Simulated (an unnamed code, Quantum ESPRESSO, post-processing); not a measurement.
# honeycomb GeSe, 1 layer: capacitance across a vacuum gap, part 3 of 5

Aim: potential against charge for honeycomb GeSe, 1 layer facing a metal electrode, and the capacitance that follows.

Quantum ESPRESSO 7.5; plane-wave DFT, PBE, GBRV ultrasoft pseudopotentials; geometry by the unnamed code with PAW datasets.

So far. Step 3 (Self-consistent run: charge -0.035 e): Gauss's law asks for a slope of 180.95 q/A = -0.543 eV/Å in the gap; the run gives -0.539. Step 4 (SCF with pw.x: charge -0.0175 e): The electrode's potential over the Fermi level goes from 1.456 to 2.420 eV, the far face's from 3.843 to 3.862 eV.

### 5. SCF with pw.x

Contents of q2.in:

```
&control
  prefix = 'q2'
  outdir = './out'
  pseudo_dir = './pseudo'
  calculation = 'scf'
  tprnfor = .true.
/
&system
  ibrav = 0
  nat = 2
  ntyp = 2
  ecutwfc = 40
  ecutrho = 200
  occupations = 'smearing'
  smearing = 'fd'
  degauss = 0.004
  assume_isolated = 'esm'
  esm_bc = 'bc3'
  tot_charge = 0.0
/
&electrons
  conv_thr = 1e-08
  mixing_beta = 0.4
  electron_maxstep = 120
  mixing_mode = 'local-TF'
  startingpot = 'file'
/
ATOMIC_SPECIES
  Se  78.9710  se_pbe_v1.uspp.F.UPF
  Ge  72.6300  ge_pbe_v1.4.uspp.F.UPF
CELL_PARAMETERS angstrom
  3.67022841342728 0.00000000000000 -0.00000000000000
  -1.83511420671364 3.17851104371948 -0.00000000000000
  -0.00000000000000 -0.00000000000000 17.45000000000000
ATOMIC_POSITIONS crystal
  Se  0.666666666667 0.333333333333 0.130586906437
  Ge  0.333333333333 0.666666666667 0.213252635110
K_POINTS automatic
  30 30 1 0 0 0
```

Started as:

```
$ cp -r out/q1.save out/q2.save
$ OMP_NUM_THREADS=1 mpirun -n 4 pw.x -nk 4 -in q2.in > q2.out
```

Output:

```text
[banner, memory and clock lines left out]
Program PWSCF v.7.5 starts
[...]
Message from routine setup:
[...]
number of electrons       =        20.00
     number of Kohn-Sham states=           14
     kinetic-energy cutoff     =      40.0000  Ry
     charge density cutoff     =     200.0000  Ry
[...]
number of k points=    91  Fermi-Dirac smearing, width (Ry)=  0.0040
[...]
Dense  grid:    65633 G-vectors     FFT dimensions: (  32,  32, 150)
[...]
The initial density is read from file :
[...]
negative rho (up, down):  2.231E-04 0.000E+00
     Starting wfcs are   13 randomized atomic wfcs +    1 random wfcs
[...]
negative rho (up, down):  1.675E-04 0.000E+00
[...]
estimated scf accuracy    <       0.00374614 Ry
[...]
negative rho (up, down):  1.389E-04 0.000E+00
[...]
estimated scf accuracy    <       0.00176023 Ry
[...]
negative rho (up, down):  6.385E-05 0.000E+00
[...]
estimated scf accuracy    <       0.00016697 Ry
[...]
negative rho (up, down):  6.317E-05 0.000E+00
[...]
estimated scf accuracy    <       0.00009788 Ry
[...]
negative rho (up, down):  4.466E-05 0.000E+00
[...]
estimated scf accuracy    <       0.00006434 Ry
[...]
negative rho (up, down):  2.939E-05 0.000E+00
[...]
estimated scf accuracy    <       0.00001279 Ry
[...]
negative rho (up, down):  3.530E-05 0.000E+00
[...]
estimated scf accuracy    <       0.00000912 Ry
[...]
negative rho (up, down):  1.119E-04 0.000E+00
[...]
estimated scf accuracy    <       0.00000485 Ry
[...]
negative rho (up, down):  1.140E-04 0.000E+00
[...]
estimated scf accuracy    <       0.00000195 Ry
[...]
negative rho (up, down):  2.044E-04 0.000E+00
[...]
estimated scf accuracy    <       0.00000071 Ry
[...]
negative rho (up, down):  2.049E-04 0.000E+00
[...]
estimated scf accuracy    <       0.00000077 Ry
[...]
negative rho (up, down):  2.166E-04 0.000E+00
[...]
estimated scf accuracy    <       0.00000089 Ry
[...]
negative rho (up, down):  2.232E-04 0.000E+00
[...]
estimated scf accuracy    <       0.00000024 Ry
[...]
negative rho (up, down):  2.214E-04 0.000E+00
[...]
estimated scf accuracy    <       0.00000007 Ry
[...]
negative rho (up, down):  2.276E-04 0.000E+00
[...]
estimated scf accuracy    <       0.00000002 Ry
[...]
negative rho (up, down):  2.302E-04 0.000E+00
[...]
the Fermi energy is    -4.3939 ev
!    total energy              =    -257.28016136 Ry
     estimated scf accuracy    <          1.4E-09 Ry
     smearing contrib. (-TS)   =      -0.00000000 Ry
     internal energy E=F+TS    =    -257.28016136 Ry
[...]
one-electron contribution =   -2404.58722407 Ry
     hartree contribution      =    1209.35174153 Ry
     xc contribution           =     -87.87490741 Ry
     ewald contribution        =    1025.83022859 Ry
     convergence has been achieved in  16 iterations
     negative rho (up, down):  2.302E-04 0.000E+00
[...]
Total force =     0.000709     Total SCF correction =     0.000082
[...]
```

Numbers from this step:

```
Fermi energy                                                   : -4.394 eV
vacuum line at the lower end of the cell, over the Fermi level : 4.870 eV
slope of the potential above                                   : 0.001193 eV/Å
vacuum line at the upper end of the cell, over the Fermi level : 4.394 eV
```

The run needed 16 iterations to bring the estimated error under 1e-08 Ry.

The electrode's potential over the Fermi level goes from 2.420 to 4.394 eV, the far face's from 3.862 to 4.870 eV. The neutral sheet has a gap, in which the smearing places the Fermi level.

### 6. SCF with pw.x: charge 0.0175 e

q3.in is the input of step 5 with these lines changed:

```diff
@@ -1,3 +1,3 @@
 &control
-  prefix = 'q2'
+  prefix = 'q3'
   outdir = './out'
@@ -18,3 +18,3 @@
   esm_bc = 'bc3'
-  tot_charge = 0.0
+  tot_charge = 0.0175
 /
```

Started as:

```
$ cp -r out/q2.save out/q3.save
$ OMP_NUM_THREADS=1 mpirun -n 4 pw.x -nk 4 -in q3.in > q3.out
```

Output:

```text
[banner, memory and clock lines left out]
Program PWSCF v.7.5 starts
[...]
Message from routine setup:
[...]
number of electrons       =        19.98
     number of Kohn-Sham states=           14
     kinetic-energy cutoff     =      40.0000  Ry
     charge density cutoff     =     200.0000  Ry
[...]
number of k points=    91  Fermi-Dirac smearing, width (Ry)=  0.0040
[...]
Dense  grid:    65633 G-vectors     FFT dimensions: (  32,  32, 150)
[...]
The initial density is read from file :
[...]
negative rho (up, down):  2.300E-04 0.000E+00
     Starting wfcs are   13 randomized atomic wfcs +    1 random wfcs
[...]
negative rho (up, down):  1.614E-04 0.000E+00
[...]
estimated scf accuracy    <       0.00352678 Ry
[...]
negative rho (up, down):  1.203E-04 0.000E+00
[...]
estimated scf accuracy    <       0.00167645 Ry
[...]
negative rho (up, down):  6.193E-05 0.000E+00
[...]
estimated scf accuracy    <       0.00016552 Ry
[...]
negative rho (up, down):  6.122E-05 0.000E+00
[...]
estimated scf accuracy    <       0.00008106 Ry
[...]
negative rho (up, down):  4.129E-05 0.000E+00
[...]
estimated scf accuracy    <       0.00003919 Ry
[...]
negative rho (up, down):  3.565E-05 0.000E+00
[...]
estimated scf accuracy    <       0.00002939 Ry
[...]
negative rho (up, down):  7.291E-05 0.000E+00
[...]
estimated scf accuracy    <       0.00000795 Ry
[...]
negative rho (up, down):  8.913E-05 0.000E+00
[...]
estimated scf accuracy    <       0.00000202 Ry
[...]
negative rho (up, down):  1.363E-04 0.000E+00
[...]
estimated scf accuracy    <       0.00000119 Ry
[...]
negative rho (up, down):  2.206E-04 0.000E+00
[...]
estimated scf accuracy    <       0.00000114 Ry
[...]
negative rho (up, down):  2.229E-04 0.000E+00
[...]
estimated scf accuracy    <       0.00000002 Ry
[...]
negative rho (up, down):  2.210E-04 0.000E+00
[...]
estimated scf accuracy    <       0.00000015 Ry
[...]
negative rho (up, down):  2.285E-04 0.000E+00
[...]
estimated scf accuracy    <       0.00000006 Ry
[...]
negative rho (up, down):  2.323E-04 0.000E+00
[...]
estimated scf accuracy    <       0.00000001 Ry
[...]
negative rho (up, down):  2.361E-04 0.000E+00
[...]
the Fermi energy is    -6.3813 ev
!    total energy              =    -257.27259100 Ry
     estimated scf accuracy    <          4.7E-09 Ry
     smearing contrib. (-TS)   =      -0.00032218 Ry
     internal energy E=F+TS    =    -257.27226882 Ry
[...]
one-electron contribution =   -2403.15209507 Ry
     hartree contribution      =    1207.91695515 Ry
     xc contribution           =     -87.86735750 Ry
     ewald contribution        =    1025.83022859 Ry
     convergence has been achieved in  15 iterations
     negative rho (up, down):  2.361E-04 0.000E+00
[...]
Total force =     0.000958     Total SCF correction =     0.000243
[...]
```

Numbers from this step:

* Fermi energy: -6.381 eV
* vacuum line at the lower end of the cell, over the Fermi level: 5.873 eV
* slope of the potential above: 0.2717 eV/Å
* vacuum line at the upper end of the cell, over the Fermi level: 6.381 eV

The electrode's potential over the Fermi level goes from 4.394 to 6.381 eV, the far face's from 4.870 to 5.873 eV. The neutral sheet has a gap, in which the smearing places the Fermi level.

### 7. SCF with pw.x: charge 0.035 e

q4.in is the input of step 6 with these lines changed:

```diff
@@ -1,3 +1,3 @@
 &control
-  prefix = 'q3'
+  prefix = 'q4'
   outdir = './out'
@@ -18,3 +18,3 @@
   esm_bc = 'bc3'
-  tot_charge = 0.0175
+  tot_charge = 0.035
 /
```

Started as:

```
$ cp -r out/q3.save out/q4.save
$ OMP_NUM_THREADS=1 mpirun -n 4 pw.x -nk 4 -in q4.in > q4.out
```

Output:

```text
[banner, memory and clock lines left out]
Program PWSCF v.7.5 starts
[...]
Message from routine setup:
[...]
number of electrons       =        19.96
     number of Kohn-Sham states=           14
     kinetic-energy cutoff     =      40.0000  Ry
     charge density cutoff     =     200.0000  Ry
[...]
number of k points=    91  Fermi-Dirac smearing, width (Ry)=  0.0040
[...]
Dense  grid:    65633 G-vectors     FFT dimensions: (  32,  32, 150)
[...]
The initial density is read from file :
[...]
negative rho (up, down):  2.359E-04 0.000E+00
     Starting wfcs are   13 randomized atomic wfcs +    1 random wfcs
[...]
negative rho (up, down):  1.678E-04 0.000E+00
[...]
estimated scf accuracy    <       0.00339534 Ry
[...]
negative rho (up, down):  1.354E-04 0.000E+00
[...]
estimated scf accuracy    <       0.00161007 Ry
[...]
negative rho (up, down):  8.070E-05 0.000E+00
[...]
estimated scf accuracy    <       0.00015170 Ry
[...]
negative rho (up, down):  7.415E-05 0.000E+00
[...]
estimated scf accuracy    <       0.00005514 Ry
[...]
negative rho (up, down):  4.235E-05 0.000E+00
[...]
estimated scf accuracy    <       0.00002492 Ry
[...]
negative rho (up, down):  3.776E-05 0.000E+00
[...]
estimated scf accuracy    <       0.00003735 Ry
[...]
negative rho (up, down):  6.601E-05 0.000E+00
[...]
estimated scf accuracy    <       0.00001015 Ry
[...]
negative rho (up, down):  9.743E-05 0.000E+00
[...]
estimated scf accuracy    <       0.00000285 Ry
[...]
negative rho (up, down):  1.276E-04 0.000E+00
[...]
estimated scf accuracy    <       0.00000093 Ry
[...]
negative rho (up, down):  2.147E-04 0.000E+00
[...]
estimated scf accuracy    <       0.00000079 Ry
[...]
negative rho (up, down):  2.384E-04 0.000E+00
[...]
estimated scf accuracy    <       0.00000005 Ry
[...]
negative rho (up, down):  2.346E-04 0.000E+00
[...]
estimated scf accuracy    <       0.00000007 Ry
[...]
negative rho (up, down):  2.376E-04 0.000E+00
[...]
estimated scf accuracy    <       0.00000005 Ry
[...]
negative rho (up, down):  2.395E-04 0.000E+00
[...]
estimated scf accuracy    <       0.00000002 Ry
[...]
negative rho (up, down):  2.417E-04 0.000E+00
[...]
the Fermi energy is    -7.3896 ev
!    total energy              =    -257.26370164 Ry
     estimated scf accuracy    <          6.1E-09 Ry
     smearing contrib. (-TS)   =      -0.00054387 Ry
     internal energy E=F+TS    =    -257.26315777 Ry
[...]
one-electron contribution =   -2401.69619400 Ry
     hartree contribution      =    1206.46246866 Ry
     xc contribution           =     -87.85966101 Ry
     ewald contribution        =    1025.83022859 Ry
     convergence has been achieved in  15 iterations
     negative rho (up, down):  2.417E-04 0.000E+00
[...]
Total force =     0.000952     Total SCF correction =     0.000094
[...]
```

Read from the output:

| Property | Result |
| --- | --- |
| Fermi energy | -7.390 eV |
| vacuum line at the lower end of the cell, over the Fermi level | 5.881 eV |
| slope of the potential above | 0.5424 eV/Å |
| vacuum line at the upper end of the cell, over the Fermi level | 7.389 eV |

The electrode's potential over the Fermi level goes from 6.381 to 7.389 eV, the far face's from 5.873 to 5.881 eV.

### 8. Self-consistent run: charge 0.07 e

q5.in is the input of step 7 with these lines changed:

```diff
@@ -1,3 +1,3 @@
 &control
-  prefix = 'q4'
+  prefix = 'q5'
   outdir = './out'
@@ -18,3 +18,3 @@
   esm_bc = 'bc3'
-  tot_charge = 0.035
+  tot_charge = 0.07
 /
```

Started as:

```
$ cp -r out/q4.save out/q5.save
$ OMP_NUM_THREADS=1 mpirun -n 4 pw.x -nk 4 -in q5.in > q5.out
```

Output:

```text
[banner, memory and clock lines left out]
Program PWSCF v.7.5 starts
[...]
Message from routine setup:
[...]
number of electrons       =        19.93
     number of Kohn-Sham states=           14
     kinetic-energy cutoff     =      40.0000  Ry
     charge density cutoff     =     200.0000  Ry
[...]
number of k points=    91  Fermi-Dirac smearing, width (Ry)=  0.0040
[...]
Dense  grid:    65633 G-vectors     FFT dimensions: (  32,  32, 150)
[...]
The initial density is read from file :
[...]
negative rho (up, down):  2.413E-04 0.000E+00
     Starting wfcs are   13 randomized atomic wfcs +    1 random wfcs
[...]
negative rho (up, down):  1.613E-04 0.000E+00
[...]
estimated scf accuracy    <       0.01284658 Ry
[...]
negative rho (up, down):  1.837E-04 0.000E+00
[...]
estimated scf accuracy    <       0.00611146 Ry
[...]
negative rho (up, down):  5.772E-05 0.000E+00
[...]
estimated scf accuracy    <       0.00058158 Ry
[...]
negative rho (up, down):  5.283E-05 0.000E+00
[...]
estimated scf accuracy    <       0.00034434 Ry
[...]
negative rho (up, down):  1.745E-05 0.000E+00
[...]
estimated scf accuracy    <       0.00012383 Ry
[...]
negative rho (up, down):  9.805E-06 0.000E+00
[...]
estimated scf accuracy    <       0.00022707 Ry
[...]
negative rho (up, down):  4.124E-05 0.000E+00
[...]
estimated scf accuracy    <       0.00008497 Ry
[...]
negative rho (up, down):  3.944E-05 0.000E+00
[...]
estimated scf accuracy    <       0.00000942 Ry
[...]
negative rho (up, down):  3.819E-05 0.000E+00
[...]
estimated scf accuracy    <       0.00000929 Ry
[...]
negative rho (up, down):  2.200E-04 0.000E+00
[...]
estimated scf accuracy    <       0.00000723 Ry
[...]
negative rho (up, down):  2.136E-04 0.000E+00
[...]
estimated scf accuracy    <       0.00000407 Ry
[...]
negative rho (up, down):  2.191E-04 0.000E+00
[...]
estimated scf accuracy    <       0.00000213 Ry
[...]
negative rho (up, down):  2.338E-04 0.000E+00
[...]
estimated scf accuracy    <       0.00000114 Ry
[...]
negative rho (up, down):  2.442E-04 0.000E+00
[...]
estimated scf accuracy    <       0.00000004 Ry
[...]
negative rho (up, down):  2.413E-04 0.000E+00
[...]
estimated scf accuracy    <       0.00000003 Ry
[...]
negative rho (up, down):  2.441E-04 0.000E+00
[...]
estimated scf accuracy    <       0.00000002 Ry
[...]
negative rho (up, down):  2.515E-04 0.000E+00
[...]
the Fermi energy is    -9.4020 ev
!    total energy              =    -257.24207281 Ry
     estimated scf accuracy    <          4.8E-09 Ry
     smearing contrib. (-TS)   =      -0.00088028 Ry
     internal energy E=F+TS    =    -257.24119253 Ry
[...]
one-electron contribution =   -2398.73303769 Ry
     hartree contribution      =    1203.50521226 Ry
     xc contribution           =     -87.84359569 Ry
     ewald contribution        =    1025.83022859 Ry
     convergence has been achieved in  17 iterations
     negative rho (up, down):  2.515E-04 0.000E+00
[...]
Total force =     0.001572     Total SCF correction =     0.000308
[...]
```

Numbers from this step:

```
Fermi energy                                                   : -9.402 eV
vacuum line at the lower end of the cell, over the Fermi level : 5.858 eV
slope of the potential above                                   : 1.084 eV/Å
vacuum line at the upper end of the cell, over the Fermi level : 9.401 eV
```

The electrode's potential over the Fermi level goes from 7.389 to 9.401 eV, the far face's from 5.881 to 5.858 eV.

Gauss's law asks for a slope of 180.95 q/A = 1.086 eV/Å in the gap; the run gives 1.084.

Each curve counts from the Fermi level of its own run.

The runs together. Potential energy against z:

| z (Å) | potential at -0.035 e (eV) | potential at -0.0175 e (eV) | potential at 0 e (eV) | potential at 0.0175 e (eV) | potential at 0.035 e (eV) | potential at 0.07 e (eV) |
| --- | --- | --- | --- | --- | --- | --- |
| -8 | 3.84 | 3.86 | 4.87 | 5.87 | 5.88 | 5.86 |
| -7 | 3.84 | 3.86 | 4.87 | 5.87 | 5.88 | 5.86 |
| -6 | 3.84 | 3.86 | 4.87 | 5.87 | 5.88 | 5.86 |
| -5 | 3.84 | 3.86 | 4.87 | 5.87 | 5.88 | 5.86 |
| -4 | 3.84 | 3.86 | 4.87 | 5.87 | 5.88 | 5.86 |
| -3 | 3.84 | 3.86 | 4.87 | 5.87 | 5.88 | 5.86 |
| -2 | 3.84 | 3.86 | 4.87 | 5.87 | 5.88 | 5.86 |
| -1 | 3.84 | 3.86 | 4.87 | 5.87 | 5.88 | 5.85 |
| 0 | 3.78 | 3.80 | 4.81 | 5.82 | 5.82 | 5.80 |
| 1 | 2.81 | 2.83 | 3.85 | 4.85 | 4.86 | 4.84 |
| 2 | -10.8 | -10.7 | -9.73 | -8.71 | -8.70 | -8.70 |
| 3 | -6.83 | -6.82 | -5.83 | -4.82 | -4.80 | -4.81 |
| 4 | -7.40 | -7.39 | -6.38 | -5.36 | -5.34 | -5.34 |
| 5 | 1.97 | 2.04 | 3.10 | 4.17 | 4.25 | 4.38 |
| 6 | 2.79 | 3.04 | 4.30 | 5.56 | 5.84 | 6.39 |
| 7 | 2.38 | 2.88 | 4.39 | 5.91 | 6.45 | 7.53 |
| 8 | 1.85 | 2.62 | 4.39 | 6.18 | 6.99 | 8.61 |

### 9. Potential against charge, and the capacitance

Electrode's potential less the Fermi level against charge of the slab:

| charge of the slab (1e13 e/cm²) | electrode's potential less the Fermi level (eV) |
| --- | --- |
| -3.00 | 1.46 |
| -1.50 | 2.42 |
| 0.00 | 4.39 |
| 1.50 | 6.38 |
| 3.00 | 7.39 |
| 6.00 | 9.40 |

Slopes between neighbouring charges; a slope that includes zero charge spans the gap. Differential capacitance against charge of the slab:

| charge of the slab (1e13 e/cm²) | differential capacitance (μF/cm²) |
| --- | --- |
| -2.25 | 2.49 |
| -0.75 | 1.22 |
| 0.75 | 1.21 |
| 2.25 | 2.38 |
| 4.50 | 2.39 |

(Continued in part 4 of 5.)

[Logs are printed without paths, hosts, clocks, repeated set-up lines and the standing remarks that a program may print on its own settings, such as how far it seeks lower states.]

[Hosts, paths, dates, database ids (printed as entryN), source tags and the programs' standing remarks are cut or masked in the printed files.]

[Maps of the electrostatic potential energy from the unnamed code leave out the sawtooth potential of an applied field or a dipole correction, so their vacuum need not be flat; planar profiles and work functions include it.]
